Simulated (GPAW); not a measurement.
# Work function of 2H-CrOS monolayer at several levels

How far do functional and basis move the work function of 2H-CrOS monolayer?

Calculated with GPAW 26.7.0; GPAW, PAW setups; layer in a repeated cell with vacuum, relaxation of atoms and in-plane cell, in the first sound run; inputs show where later runs differ.

## (1) The starting structure

The cell holds 3 atoms: 1 S, 1 Cr and 1 O. Its edges and angles: a = 2.842 Å, b = 2.842 Å, c = 20.660 Å, α = 90.0°, β = 90.0°, γ = 120.0°. Vacuum lies along c.

## (2) Relaxation

Forces are removed first; all later runs use this geometry.

run.py reads:

```python
import json
import numpy as np
from ase import Atoms
from ase.filters import FrechetCellFilter
from ase.optimize import BFGS
from gpaw import GPAW, PW

slab = Atoms(
    ['S', 'Cr', 'O'],
    positions=[
        [-0.00000, 1.64070, 9.00000],
        [0.00000, 0.00000, 10.64169],
        [-0.00000, 1.64070, 11.65995]],
    cell=[[2.84178, 0.0, 0.0], [-1.42089, 2.46106, 0.0], [0.0, 0.0, 20.6599]],
    pbc=[True, True, True])

slab.calc = GPAW(mode=PW(600), xc='PBE', kpts={'size': (12, 12, 1), 'gamma': True},
                 occupations={'name': 'fermi-dirac', 'width': 0.05}, nbands='160%',
                 convergence={'density': 1e-05}, maxiter=200,
                 symmetry={'tolerance': 1e-3}, txt='slab.txt')
result = {}
# The in-plane cell is free; stress needs a cell that repeats along all three vectors
path = []
opt = BFGS(FrechetCellFilter(slab, mask=[1, 1, 0, 0, 0, 1]), maxstep=0.2)
opt.attach(lambda: path.append((slab.get_potential_energy(), slab.positions.tolist(), slab.get_forces().tolist())))
result['relaxed'] = bool(opt.run(fmax=0.02, steps=45))
result['path'] = path
result['cell'] = slab.cell.tolist()
print('in-plane lattice', slab.cell.cellpar().round(4)[[0, 1, 5]])
energy = slab.get_potential_energy()
fermi = slab.calc.get_fermi_level()
v = slab.calc.get_electrostatic_potential().mean((0, 1)) - fermi
n = slab.calc.get_pseudo_density().mean((0, 1))
L = slab.cell[2, 2]
z = np.arange(len(v)) * L / len(v)
low, high = slab.positions[:, 2].min(), slab.positions[:, 2].max()
below, above = np.interp([low - 6.8, high + 6.8], z, v)
slopes = [np.interp(x, z, np.gradient(v, z)) for x in (low - 6.8, high + 6.8)]
eps = np.array([[slab.calc.get_eigenvalues(k, s) for k in range(len(slab.calc.get_ibz_k_points()))]
                for s in range(slab.calc.get_number_of_spins())]) - fermi
top, bottom = eps[eps < 0].max(), eps[eps > 0].min()
dipole = slab.get_dipole_moment()[2]
print(f'energy {energy:.4f} eV, Fermi level {fermi:.4f} eV, dipole {dipole:.5f} e A')
print(f'potential 6.8 A off the faces, from the Fermi level: lower {below:.4f} eV, upper {above:.4f} eV')
print(f'slope of the potential there: lower {slopes[0]:.5f}, upper {slopes[1]:.5f} eV/A')
print(f'nearest levels on the mesh: {top:.4f} and {bottom:.4f} eV')
print('magnetic moment', round(slab.get_magnetic_moment(), 3))
result.update(energy=energy, fermi=fermi, dipole=dipole, below=below, above=above, slopes=slopes, edges=[top, bottom],
              z=z.tolist(), v=v.tolist(), n=n.tolist(), positions=slab.positions.tolist(),
              forces=slab.get_forces(apply_constraint=False).tolist(), moments=slab.get_magnetic_moments().tolist())
json.dump(result, open('result.json', 'w'))
```

Started as:

```sh
$ OMP_NUM_THREADS=1 OPENBLAS_NUM_THREADS=1 python run.py
```

The log of the run:

```text
Step          Energy          fmax
BFGS:    0      -21.653690        1.677249
BFGS:    1      -21.700735        0.886621
BFGS:    2      -21.714658        0.292163
BFGS:    3      -21.716078        0.126415
BFGS:    4      -21.716086        0.088760
BFGS:    5      -21.714414        0.064469
BFGS:    6      -21.713693        0.056452
BFGS:    7      -21.712927        0.031487
BFGS:    8      -21.712816        0.011386
in-plane lattice [  2.8215   2.8215 119.9999]
energy -21.7123 eV, Fermi level -2.2285 eV, dipole -0.12276 e A
potential 6.8 A off the faces, from the Fermi level: lower 5.4245 eV, upper 6.1121 eV
slope of the potential there: lower -0.15609, upper -0.15585 eV/A
nearest levels on the mesh: -0.1300 and 0.1582 eV
magnetic moment 0.0
```

Run time: 3.7 min. Hardware: 1 thread of Intel Xeon Platinum 8375C at 2.90GHz (Ice Lake), shared host; peak memory 0.36 GiB.

This run has no spin polarisation, although Cr can carry a moment.

Numbers from this step:

* dipole along the normal: -0.1228 e·Å
* levels nearest the Fermi level on the mesh: -0.1300, 0.1582 eV from the Fermi level

The electrostatic potential energy of an electron (without an applied field's), less the Fermi level, planar mean by z:

```
z (Å)  electrostatic potential energy of an electron (without an applied field's), less the Fermi level, planar mean (eV)
  0.0                                                                                                                5.77
  0.5                                                                                                                5.69
  1.0                                                                                                                5.62
  1.5                                                                                                                5.54
  2.0                                                                                                                5.46
  2.5                                                                                                                5.38
  3.0                                                                                                                5.30
  3.5                                                                                                                5.23
  4.0                                                                                                                5.15
  4.5                                                                                                                5.07
  5.0                                                                                                                4.99
  5.5                                                                                                                4.91
  6.0                                                                                                                4.83
  6.5                                                                                                                4.74
  7.0                                                                                                                4.58
  7.5                                                                                                                4.10
  8.0                                                                                                                2.04
  8.5                                                                                                               -7.11
  9.0                                                                                                               -25.7
  9.5                                                                                                               -10.9
 10.0                                                                                                               -8.08
 10.5                                                                                                               -19.1
 11.0                                                                                                               -12.1
 11.5                                                                                                               -10.7
 12.0                                                                                                               -2.17
 12.5                                                                                                                5.69
 13.0                                                                                                                6.76
 13.5                                                                                                                6.85
 14.0                                                                                                                6.80
 14.5                                                                                                                6.73
 15.0                                                                                                                6.65
 15.5                                                                                                                6.58
 16.0                                                                                                                6.50
 16.5                                                                                                                6.42
 17.0                                                                                                                6.34
 17.5                                                                                                                6.26
 18.0                                                                                                                6.19
 18.5                                                                                                                6.11
 19.0                                                                                                                6.03
 19.5                                                                                                                5.95
 20.0                                                                                                                5.88
 20.5                                                                                                                5.80
```

The pseudo valence density, planar mean oscillates, so the rows of the table below give means over windows of 0.5 Å about each position, cut where the curve ends. Its maxima inside the range that stand out by 2 % of the span (Å: e/Å³): 8.78: 0.509, 9.47: 0.599, 10.67: 0.681, 11.71: 1.05. Its minima: 8.95: 0.469, 9.99: 0.476, 11.02: 0.594.

The pseudo valence density, planar mean by z; means over each step:

```
z (Å)  pseudo valence density, planar mean (e/Å³)
  5.5                                      5.6e-5
  6.0                                      2.7e-4
  6.5                                     0.00132
  7.0                                     0.00653
  7.5                                      0.0325
  8.0                                       0.150
  8.5                                       0.415
  9.0                                       0.506
  9.5                                       0.570
 10.0                                       0.499
 10.5                                       0.625
 11.0                                       0.644
 11.5                                       0.932
 12.0                                       0.676
 12.5                                       0.140
 13.0                                      0.0191
 13.5                                     0.00283
 14.0                                      4.7e-4
 14.5                                      8.3e-5
```

The relaxation lowered the energy of the cell by 0.0627 eV (energies extrapolated to zero smearing; the optimiser's log prints free energies). The largest force left on a free atom is 0.011 eV/Å.

## (3) Plane waves, PBE

The work function is the vacuum plateau of the electrostatic potential less the Fermi level; a dipole layer lets the two faces have plateaus of their own.

This step: GPAW, PAW setups; slab in vacuum (GPAW 26.7.0).

run.py, as its differences from that of step 2:

```diff
@@ -3,4 +3,2 @@
 from ase import Atoms
-from ase.filters import FrechetCellFilter
-from ase.optimize import BFGS
 from gpaw import GPAW, PW
@@ -10,21 +8,14 @@
     positions=[
-        [-0.00000, 1.64070, 9.00000],
-        [0.00000, 0.00000, 10.64169],
-        [-0.00000, 1.64070, 11.65995]],
-    cell=[[2.84178, 0.0, 0.0], [-1.42089, 2.46106, 0.0], [0.0, 0.0, 20.6599]],
-    pbc=[True, True, True])
+        [0.00000, 1.62901, 9.00000],
+        [-0.00000, -0.00000, 10.56753],
+        [0.00000, 1.62901, 11.65152]],
+    cell=[[2.82154, 0.0, 0.0], [-1.41077, 2.44353, 0.0], [0.0, 0.0, 20.6515]],
+    pbc=[True, True, False])
 
-slab.calc = GPAW(mode=PW(600), xc='PBE', kpts={'size': (12, 12, 1), 'gamma': True},
+slab.calc = GPAW(mode=PW(500), xc='PBE', kpts={'size': (12, 12, 1), 'gamma': True},
                  occupations={'name': 'fermi-dirac', 'width': 0.05}, nbands='160%',
                  convergence={'density': 1e-05}, maxiter=200,
+                 poissonsolver={'dipolelayer': 'xy'},
                  symmetry={'tolerance': 1e-3}, txt='slab.txt')
 result = {}
-# The in-plane cell is free; stress needs a cell that repeats along all three vectors
-path = []
-opt = BFGS(FrechetCellFilter(slab, mask=[1, 1, 0, 0, 0, 1]), maxstep=0.2)
-opt.attach(lambda: path.append((slab.get_potential_energy(), slab.positions.tolist(), slab.get_forces().tolist())))
-result['relaxed'] = bool(opt.run(fmax=0.02, steps=45))
-result['path'] = path
-result['cell'] = slab.cell.tolist()
-print('in-plane lattice', slab.cell.cellpar().round(4)[[0, 1, 5]])
 energy = slab.get_potential_energy()
```

The log of the run:

```text
energy -21.3594 eV, Fermi level -2.2493 eV, dipole -0.09706 e A
potential 6.8 A off the faces, from the Fermi level: lower 4.5286 eV, upper 7.0730 eV
slope of the potential there: lower -0.00116, upper 0.00071 eV/A
nearest levels on the mesh: -0.1246 and 0.1525 eV
magnetic moment 0.0
```

Run time: 17 s. Hardware: 1 thread; peak memory 0.19 GiB.

This step gave:

```
dipole along the normal                    : -0.09706 e·Å
levels nearest the Fermi level on the mesh : -0.1246, 0.1525 eV from the Fermi level
upper work function                        : 7.073 eV
lower work function                        : 4.529 eV
```

Electrostatic potential energy of an electron (without an applied field's), less the Fermi level, planar mean against z:

z (Å), electrostatic potential energy of an electron (without an applied field's), less the Fermi level, planar mean (eV) and a bar from the least value:
```
      0.0        5.8 #############################
      0.5        4.5 ############################
      1.0        4.5 ############################
      1.5        4.5 ############################
      2.0        4.5 ############################
      2.5        4.5 ############################
      3.0        4.5 ############################
      3.5        4.5 ############################
      4.0        4.5 ############################
      4.5        4.5 ############################
      5.0        4.5 ############################
      5.5        4.5 ############################
      6.0        4.5 ############################
      6.5        4.5 ############################
      7.0        4.4 ############################
      7.5        4.0 ###########################
      8.0        1.7 #########################
      8.5       -8.1 ################
      9.0      -26.0 
      9.5      -10.1 ##############
     10.0       -8.6 ################
     10.5      -19.3 ######
     11.0      -11.5 #############
     11.5      -11.2 #############
     12.0       -1.3 ######################
     12.5        5.9 #############################
     13.0        6.9 ##############################
     13.5        7.0 ##############################
     14.0        7.1 ##############################
     14.5        7.1 ##############################
     15.0        7.1 ##############################
     15.5        7.1 ##############################
     16.0        7.1 ##############################
     16.5        7.1 ##############################
     17.0        7.1 ##############################
     17.5        7.1 ##############################
     18.0        7.1 ##############################
     18.5        7.1 ##############################
     19.0        7.1 ##############################
     19.5        7.1 ##############################
     20.0        7.1 ##############################
     20.5        6.4 #############################
```

The pseudo valence density, planar mean oscillates, so the rows of the table below give means over windows of 0.5 Å about each position, cut where the curve ends. Its maxima inside the range that stand out by 2 % of the span (Å: e/Å³): 8.80: 0.499, 9.37: 0.607, 10.52: 0.676, 11.66: 1.05. Its minima: 8.99: 0.470, 9.94: 0.477, 10.90: 0.597.

Table of pseudo valence density, planar mean by z; means over each step:

z (Å), pseudo valence density, planar mean (e/Å³) and a bar:
```
      5.5       0.00 
      6.0       0.00 
      6.5       0.00 
      7.0       0.01 
      7.5       0.04 #
      8.0       0.16 #####
      8.5       0.43 ##############
      9.0       0.51 ################
      9.5       0.57 ##################
     10.0       0.50 ################
     10.5       0.63 ####################
     11.0       0.65 #####################
     11.5       0.94 ##############################
     12.0       0.64 ####################
     12.5       0.12 ####
     13.0       0.02 #
     13.5       0.00 
     14.0       0.00 
     14.5       0.00
```

The potential is flat to 0.001 eV/Å where it is read, so the vacuum is wide enough.

(Continued in part 2 of 4.)

[Logs are printed without paths, hosts, clocks, repeated set-up lines and the standing remarks that a program may print on its own settings, such as how far it seeks lower states.]

[Hosts, paths, dates, database ids (printed as entryN), source tags and the programs' standing remarks are cut or masked in the printed files.]
